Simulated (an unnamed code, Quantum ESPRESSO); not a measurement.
# Biaxial stiffness, residual stress and strain energy of chair fluorographene from four total energies

A fluorographene membrane clamped over a hole is stretched in both directions at once when gas presses on it. Its response depends on the biaxial stiffness, on any stress already present, and on how quickly the membrane softens as it stretches. The material considered here is the chair form, F–CC–F, with fluorine bound alternately above and below the carbon layer.

Total energies at four equal-biaxial strains are enough to fix all three quantities. They also allow a prediction for a fifth run, at 3 % strain, which has been kept out of the fit.

## The energy law

For equal strains $\epsilon$ along both in-plane axes, without shear, linear elasticity gives the energy per unstrained area

$$u=\tfrac12C_{11}\epsilon^2+C_{12}\epsilon^2+\tfrac12C_{22}\epsilon^2=K\epsilon^2 .$$

The threefold axis of the layer makes $C_{11}=C_{22}$, so $K=C_{11}+C_{12}$. This deformation cannot separate the two constants.

The reference cell need not lie exactly at the energy minimum, and bonds do not remain harmonic. Cutting the expansion after third order gives, for one cell,

$$\Delta E=a\epsilon+b\epsilon^2+c\epsilon^3,\qquad Y=\frac{\Delta E}{\epsilon}=a+b\epsilon+c\epsilon^2 .$$

Then $K=b/A$. A biaxial stress $\sigma$ does work $2A\sigma\,d\epsilon$ in a small stretch, so the residual stress at $\epsilon=0$ is $a/2A$. In every run the heights of the atoms were held fixed while the in-plane lattice was scaled, so $K$ is here a clamped stiffness. For a free membrane the atoms would have to be relaxed at each strain.

| quantity | symbol | value | unit | origin |
| --- | --- | --- | --- | --- |
| area of the unstrained cell | $A$ | 5.880 | Å² | computed [1] |
| strain step | $h$ | 1.5 | % | setting of the series |
| strain of the outer fitted row | $\epsilon_4$ | −3 | % | setting of the series |
| strain of the withheld run | $\epsilon^*$ | 3 | % | setting of the series |
| energy of the cell at −1.5 % less that at zero strain | $E_-$ | 23.16 | meV | computed [2] |
| energy of the cell at 1.5 % less that at zero strain | $E_+$ | 19.93 | meV | computed [2] |
| energy of the cell at −3 % less that at zero strain | $E_4$ | 95.66 | meV | computed [2] |

[1] Computed: unnamed code, plane-wave DFT, PBE, unnamed-code PAW.

[2] Computed: Quantum ESPRESSO 7.5, plane-wave DFT, PBE, GBRV ultrasoft pseudopotentials.

Constants: $e$ = 1.6022×10⁻¹⁹ C.

## The coefficients

Strains are kept in per cent and energies in meV. The three quotients are

$$Y_-=\frac{23.16}{-1.500}=-15.44,\qquad Y_+=\frac{19.93}{1.500}=13.29,\qquad Y_4=\frac{95.66}{-3.000}=-31.89\ \text{meV per \%}.$$

The two inner values give the slope and the mean of $Y$:

$$b=\frac{Y_+-Y_-}{2h}=\frac{13.29+15.44}{2\times1.500}=9.577\ \text{meV per \%}^2,$$

$$a_2=\frac{Y_++Y_-}{2}=\frac{13.29-15.44}{2}=-1.075\ \text{meV per \%}.$$

Here $a_2=a+ch^2$ is the linear coefficient of a parabola through the three middle energies. The outer row separates its two parts:

$$c=\frac{Y_4-a_2-b\epsilon_4}{\epsilon_4^2-h^2}
=\frac{-31.89+1.075+9.577\times3.000}{3.000^2-1.500^2}=-0.309\ \text{meV per \%}^3,$$

$$a=a_2-ch^2=-1.075+0.309\times1.500^2=-0.3797\ \text{meV per \%}.$$

Most of the parabola's linear term was therefore anharmonicity, not residual stress.

## Stiffness, stress and softening

With $1\ \text{meV}=10^{-3}\ \text{eV}$, $1\ \%^{-2}=10^4$ and $1\ \text{Å}^{-2}=10^{20}\ \text{m}^{-2}$,

$$K=\frac{9.577\times10^{-3}\times10^4}{5.880}\times1.6022\times10^{-19}\times10^{20}=261.0\ \text{N/m}.$$

The energy minimum lies near

$$\epsilon_0=-\frac{a}{2b}=\frac{0.3797}{2\times9.577}=0.020\ \%.$$

Since $a/2A=-K\epsilon_0$, the residual stress is roughly $-0.05$ N/m. The minus sign means compression: the reference cell is very slightly too small for this calculation.

For strain written as a pure number, the third-order constant relative to the stiffness is

$$\frac{100c}{b}=\frac{100\times(-0.309)}{9.577}=-3.23,$$

so that, apart from the small linear term, $\Delta E\approx AK\epsilon^2(1-3.23\,\epsilon)$. The negative sign describes softening in tension and stiffening in compression.

## The energy at 3 % strain

The parabola through the middle rows predicts

$$E^*_2=a_2\epsilon^*+b\epsilon^{*2}=-1.075\times3.000+9.577\times3.000^2=82.97\ \text{meV}.$$

The cubic predicts

$$E^*_3=a\epsilon^*+b\epsilon^{*2}+c\epsilon^{*3}=-1.139+86.19-8.343=76.71\ \text{meV}.$$

The parabola lies about 6 meV higher because it carries no softening beyond the middle rows.

## How far the estimates can be trusted

The cubic passes exactly through all four energies, so the fit leaves no residual by which to judge it. A missing fourth-order term can be written as $d\,\epsilon(\epsilon+2h)(\epsilon^2-h^2)$, which vanishes at every fitted strain. At $\epsilon=2h$, the withheld strain, it adds $24dh^4$.

A Morse bond gives a rough size for $d$. Its energy is proportional to

$$(1-e^{-y})^2=y^2\left(1-y+\tfrac{7}{12}y^2-\cdots\right).$$

Matching the cubic term means $y\approx3\epsilon$, and the relative fourth-order term is then about $6\epsilon^2$. The omitted energy is about 3 % of $bh^2$, itself some 20 meV, which comes to between half and one meV. This argument makes the cubic prediction slightly too low. It is only a guide, because bond angles and buckling also change in the real sheet.

Numerical scatter matters as much. A cubic has zero fourth difference, so its prediction is equivalent to $4E_++4E_--E_4$, and an error in the common zero-strain energy enters its difference from the withheld run six times. Independent errors of 0.1 meV, a plausible size when the plane-wave basis changes with the cell, would grow to nearly 1 meV. The same scatter, together with the fourth-order term, leaves the third-order constant uncertain by about a tenth and the residual stress by about a quarter.

The stiffness is firmer, since it rests on the sum of two energies of the same sign. It is to be met by a parabola fitted to five strains at another level. If those strains are symmetric and span a similar range, the cubic term drops out and the fourth-order term changes $K$ by less than 1 %. A change of pseudopotential may shift it by one or two per cent, and a change of functional by several.

## Committed values

- **Energy at 3 % strain, cubic law:** $76.7\pm2$ meV, for fourth-order terms and amplified scatter. A miss is more likely to put the full run above this value than below it.
- **Energy at 3 % strain, parabola:** $83\pm8$ meV, chiefly for the missing softening. The full run should fall about 6 meV below this value. The cubic result is the preferred estimate of the energy.
- **Biaxial stiffness:** $K=261\pm10$ N/m, chiefly for the change of computational level.

## Against the full calculations

| quantity | by hand | reference | unit | hand value less reference |
| --- | --- | --- | --- | --- |
| energy at 3 %, cubic law | 76.71 | 77.34 (a) | meV | −0.63 (−0.8 %) |
| energy at 3 %, parabola | 82.97 | 77.34 (a) | meV | +5.6 (+7.3 %) |
| stiffness, against a parabola fitted to five strains at another level | 261.0 | 244.2 (b) | N/m | +17 (+6.9 %) |

(a) Full calculation of the withheld strain, by Quantum ESPRESSO 7.5, plane-wave DFT, PBE, GBRV ultrasoft pseudopotentials.

(b) Full calculation: Quantum ESPRESSO 7.5, plane-wave DFT, LDA, GBRV ultrasoft pseudopotentials.

The cubic law missed the withheld energy by 0.63 meV, inside its bar of 2 meV and on the low side, as expected. A positive fourth-order term gives this sign, and the full LDA series shows one of similar size. The parabola also held, but only because its bar was wide enough to cover the softening it leaves out. Both tests concern the extrapolation, not PBE, which the withheld run shares.

The stiffness failed: it is 17 N/m too high against a bar of 10 N/m. The cause is the cell. The reference uses LDA at the PBE geometry, and the full LDA series has its energy minimum near 2 % compression, so at zero strain that layer is already stretched by about 2 %. Moving the centre of the expansion by a strain $\delta$ gives

$$K(\delta)=\frac{b+3c\delta}{A}\approx K(1-10\,\delta),$$

with $\delta$ as a pure number in the last form. A stretch of 1 % thus costs about 10 % of the stiffness. At its own minimum the LDA layer is stiffer than the PBE one, but the stretch more than undoes this. The fourth-order term can't be the cause: being positive, it raises the five-strain fit and so narrows the gap.

The bar for the stiffness assumed that the cubic term drops out of a symmetric fit. It does, but what remains is the curvature at the common cell, and the cubic term makes that curvature depend on how far the cell lies from the minimum. The shift of the minimum between functionals was overlooked, and the bar was too narrow for it.

## What limits the stiffness

Because the heights were held fixed, the 261 N/m is a clamped stiffness. A free membrane thins as it stretches, which lowers its energy, so at this level of theory 261 N/m is an upper limit for it. The reference was clamped too, so this doesn't explain the miss.

Scatter in the energies matters little here: $K$ is proportional to $E_++E_-$, and 0.1 meV in either moves it by about 0.2 %. The limiting input is the cell at which the curvature is taken: each 0.1 % of added biaxial stretch lowers $K$ by about 1 %.

Measured cost of this study's runs, whether or not they are used above (CF), on shared hosts:

| program | run | level | atoms | k-mesh | cutoff | hardware | wall time |
| --- | --- | --- | --- | --- | --- | --- | --- |
| unnamed code | cell relaxation | PBE | 4 | 12×12×1 | 420 eV | 2 threads of Arm Neoverse V2 | 16 s |
